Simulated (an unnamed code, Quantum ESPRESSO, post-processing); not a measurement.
# Charging Ta(100), 5 layers, part 4 of 7

Aim: potential against charge for Ta(100), 5 layers facing a metal electrode, and the capacitance that follows.

Quantum ESPRESSO 7.5; plane-wave DFT, PBE, GBRV ultrasoft pseudopotentials; geometry by the unnamed code with PAW datasets.

So far. Step 6 (Self-consistent run: charge 0.0164 e): The electrode's potential over the Fermi level goes from 3.748 to 4.520 eV, the far face's from 3.991 to 3.984 eV. Step 7 (SCF with pw.x: charge 0.0329 e): The electrode's potential over the Fermi level goes from 4.520 to 5.329 eV, the far face's from 3.984 to 3.989 eV.

### Step 8. Ground state: charge 0.0657 e

Contents of q5.in:

```
&control
  prefix = 'q5'
  outdir = './out'
  pseudo_dir = './pseudo'
  calculation = 'scf'
  tprnfor = .true.
/
&system
  ibrav = 0
  nat = 5
  ntyp = 1
  ecutwfc = 40
  ecutrho = 200
  occupations = 'smearing'
  smearing = 'mv'
  degauss = 0.02
  assume_isolated = 'esm'
  esm_bc = 'bc3'
  tot_charge = 0.0657
/
&electrons
  conv_thr = 1e-08
  mixing_beta = 0.4
  electron_maxstep = 120
  mixing_mode = 'local-TF'
  startingpot = 'file'
/
ATOMIC_SPECIES
  Ta  180.9479  ta_pbe_v1.uspp.F.UPF
CELL_PARAMETERS angstrom
  3.31000000000000 0.00000000000000 0.00000000000000
  0.00000000000000 3.31000000000000 0.00000000000000
  0.00000000000000 0.00000000000000 21.62000000000000
ATOMIC_POSITIONS crystal
  Ta  0.000000000000 0.000000000000 -0.033382034364
  Ta  0.500000000000 0.500000000000 0.043167456836
  Ta  0.000000000000 0.000000000000 0.119716948036
  Ta  0.500000000000 0.500000000000 0.198022478801
  Ta  -0.000000000000 0.000000000000 0.264649379415
K_POINTS automatic
  8 8 1 0 0 0
```

On the command line:

```bash
$ cp -r out/q4.save out/q5.save
$ OMP_NUM_THREADS=1 mpirun -n 4 pw.x -nk 4 -in q5.in > q5.out
```

The log of the run:

```text
[banner, memory and clock lines left out]
Program PWSCF v.7.5 starts
[...]
Message from routine setup:
[...]
number of electrons       =        64.93
     number of Kohn-Sham states=           39
     kinetic-energy cutoff     =      40.0000  Ry
     charge density cutoff     =     200.0000  Ry
[...]
number of k points=    15  Marzari-Vanderbilt smearing, width (Ry)=  0.0200
[...]
Dense  grid:    76163 G-vectors     FFT dimensions: (  30,  30, 192)
[...]
The initial density is read from file :
[...]
negative rho (up, down):  4.900E-01 0.000E+00
     Starting wfcs are   65 randomized atomic wfcs
[...]
negative rho (up, down):  4.904E-01 0.000E+00
[...]
estimated scf accuracy    <       6.05567092 Ry
[...]
negative rho (up, down):  4.906E-01 0.000E+00
[...]
estimated scf accuracy    <       0.29811680 Ry
[...]
negative rho (up, down):  4.904E-01 0.000E+00
[...]
estimated scf accuracy    <       0.05934064 Ry
[...]
negative rho (up, down):  4.902E-01 0.000E+00
[...]
estimated scf accuracy    <       0.19586572 Ry
[...]
negative rho (up, down):  4.898E-01 0.000E+00
[...]
estimated scf accuracy    <       0.02267125 Ry
[...]
negative rho (up, down):  4.897E-01 0.000E+00
[...]
estimated scf accuracy    <       0.01181255 Ry
[...]
negative rho (up, down):  4.895E-01 0.000E+00
[...]
estimated scf accuracy    <       0.00657324 Ry
[...]
negative rho (up, down):  4.892E-01 0.000E+00
[...]
estimated scf accuracy    <       0.00505877 Ry
[...]
negative rho (up, down):  4.893E-01 0.000E+00
[...]
estimated scf accuracy    <       0.01503074 Ry
[...]
negative rho (up, down):  4.895E-01 0.000E+00
[...]
estimated scf accuracy    <       0.00489970 Ry
[...]
negative rho (up, down):  4.895E-01 0.000E+00
[...]
estimated scf accuracy    <       0.00125540 Ry
[...]
negative rho (up, down):  4.895E-01 0.000E+00
[...]
estimated scf accuracy    <       0.00047609 Ry
[...]
negative rho (up, down):  4.897E-01 0.000E+00
[...]
estimated scf accuracy    <       0.00018129 Ry
[...]
negative rho (up, down):  4.897E-01 0.000E+00
[...]
estimated scf accuracy    <       0.00028115 Ry
[...]
negative rho (up, down):  4.902E-01 0.000E+00
[...]
estimated scf accuracy    <       0.00027679 Ry
[...]
negative rho (up, down):  4.901E-01 0.000E+00
[...]
estimated scf accuracy    <       0.00003026 Ry
[...]
negative rho (up, down):  4.901E-01 0.000E+00
[...]
estimated scf accuracy    <       0.00003039 Ry
[...]
negative rho (up, down):  4.901E-01 0.000E+00
[...]
estimated scf accuracy    <       0.00002144 Ry
[...]
negative rho (up, down):  4.901E-01 0.000E+00
[...]
estimated scf accuracy    <       0.00002978 Ry
[...]
negative rho (up, down):  4.902E-01 0.000E+00
[...]
estimated scf accuracy    <       0.00001192 Ry
[...]
negative rho (up, down):  4.902E-01 0.000E+00
[...]
estimated scf accuracy    <       0.00000093 Ry
[...]
negative rho (up, down):  4.902E-01 0.000E+00
[...]
estimated scf accuracy    <       0.00000145 Ry
[...]
negative rho (up, down):  4.903E-01 0.000E+00
[...]
estimated scf accuracy    <       0.00000123 Ry
[...]
negative rho (up, down):  4.903E-01 0.000E+00
[...]
estimated scf accuracy    <       0.00000186 Ry
[...]
negative rho (up, down):  4.903E-01 0.000E+00
[...]
estimated scf accuracy    <       0.00000189 Ry
[...]
negative rho (up, down):  4.902E-01 0.000E+00
[...]
estimated scf accuracy    <       0.00000207 Ry
[...]
negative rho (up, down):  4.903E-01 0.000E+00
[...]
estimated scf accuracy    <       0.00000175 Ry
[...]
negative rho (up, down):  4.902E-01 0.000E+00
[...]
estimated scf accuracy    <       0.00000062 Ry
[...]
negative rho (up, down):  4.903E-01 0.000E+00
[...]
estimated scf accuracy    <       0.00000017 Ry
[...]
negative rho (up, down):  4.903E-01 0.000E+00
[...]
estimated scf accuracy    <       0.00000092 Ry
[...]
negative rho (up, down):  4.903E-01 0.000E+00
[...]
estimated scf accuracy    <       0.00000011 Ry
[...]
negative rho (up, down):  4.903E-01 0.000E+00
[...]
estimated scf accuracy    <       0.00000005 Ry
[...]
negative rho (up, down):  4.903E-01 0.000E+00
[...]
estimated scf accuracy    <       0.00000016 Ry
[...]
negative rho (up, down):  4.903E-01 0.000E+00
[...]
estimated scf accuracy    <       0.00000011 Ry
[...]
negative rho (up, down):  4.903E-01 0.000E+00
[...]
estimated scf accuracy    <       0.00000003 Ry
[...]
negative rho (up, down):  4.903E-01 0.000E+00
[...]
the Fermi energy is    -7.0275 ev
!    total energy              =    -709.10543754 Ry
     estimated scf accuracy    <          3.5E-09 Ry
     smearing contrib. (-TS)   =      -0.00048673 Ry
     internal energy E=F+TS    =    -709.10495082 Ry
[...]
one-electron contribution =  -35468.40449998 Ry
     hartree contribution      =   17704.41000378 Ry
     xc contribution           =    -210.86538680 Ry
     ewald contribution        =   17265.75493217 Ry
     convergence has been achieved in  36 iterations
     negative rho (up, down):  4.903E-01 0.000E+00
[...]
Total force =     0.081345     Total SCF correction =     0.000259
[...]
```

This step gave:

```
Fermi energy                                                   : -7.027 eV
vacuum line at the lower end of the cell, over the Fermi level : 3.982 eV
slope of the potential above                                   : 1.086 eV/Å
vacuum line at the upper end of the cell, over the Fermi level : 7.028 eV
```

The electrode's potential over the Fermi level goes from 5.329 to 7.028 eV, the far face's from 3.989 to 3.982 eV.

Gauss's law asks for a slope of 180.95 q/A = 1.085 eV/Å in the gap; the run gives 1.086.

Each curve counts from the Fermi level of its own run.

The potential energy (potential at -0.0329 e) oscillates, so the rows of the table below give means over windows of 1.69 Å about each position, cut where the curve ends. Its maxima inside the range that stand out by 2 % of the span (Å: eV): 0.9: -4.87, 2.6: -4.93, 4.2: -4.95, 8.2: 3.38. Its minima: 0.0: -6.15, 1.8: -6.18, 3.4: -5.81, 5.1: -7.99.

The runs together. Potential energy against z; means over each step:

```
z (Å)  potential at -0.0329 e (eV)  potential at -0.0164 e (eV)  potential at 0 e (eV)  potential at 0.0164 e (eV)  potential at 0.0329 e (eV)  potential at 0.0657 e (eV)
-9.96                         4.01                         4.00                   3.99                        3.98                        3.99                        3.98
-8.28                         4.01                         3.99                   3.99                        3.98                        3.99                        3.98
-6.59                         4.00                         3.99                   3.98                        3.98                        3.99                        3.98
-4.90                         3.98                         3.97                   3.97                        3.97                        3.97                        3.97
-3.21                         3.61                         3.60                   3.60                        3.60                        3.61                        3.60
-1.52                        -2.12                        -2.12                  -2.12                       -2.13                       -2.12                       -2.12
 0.17                        -5.57                        -5.57                  -5.57                       -5.57                       -5.56                       -5.57
 1.86                        -5.52                        -5.52                  -5.52                       -5.52                       -5.52                       -5.52
 3.55                        -5.36                        -5.36                  -5.36                       -5.35                       -5.35                       -5.35
 5.24                        -6.43                        -6.43                  -6.42                       -6.43                       -6.42                       -6.43
 6.93                      -0.0113                      -0.0288                -0.0438                     -0.0580                     -0.0671                     -0.0654
 8.62                         3.26                         3.42                   3.61                        3.82                        4.05                        4.60
10.31                         2.68                         3.19                   3.74                        4.32                        4.93                        6.24
```

### Step 9. Potential against charge, and the capacitance

Read from the output:

```
mean capacitance (straight-line fit) : 3.041 μF/cm²
effective gap ε₀/C                   : 2.912 Å
```

Electrode's potential less the Fermi level against charge of the slab:

```
charge of the slab (1e13 e/cm²)  electrode's potential less the Fermi level (eV)
                          -3.00                                             2.29
                          -1.50                                             3.01
                           0.00                                             3.75
                           1.50                                             4.52
                           3.00                                             5.33
                           6.00                                             7.03
```

Table of differential capacitance by charge of the slab:

```
charge of the slab (1e13 e/cm²)  differential capacitance (μF/cm²)
                          -2.25                               3.39
                          -0.75                               3.23
                           0.75                               3.11
                           2.25                               2.98
                           4.50                               2.82
```

(Continued in part 5 of 7.)

[Logs are printed without paths, hosts, clocks, repeated set-up lines and the standing remarks that a program may print on its own settings, such as how far it seeks lower states.]

[Hosts, paths, dates, database ids (printed as entryN), source tags and the programs' standing remarks are cut or masked in the printed files.]

[Maps of the electrostatic potential energy from the unnamed code leave out the sawtooth potential of an applied field or a dipole correction, so their vacuum need not be flat; planar profiles and work functions include it.]
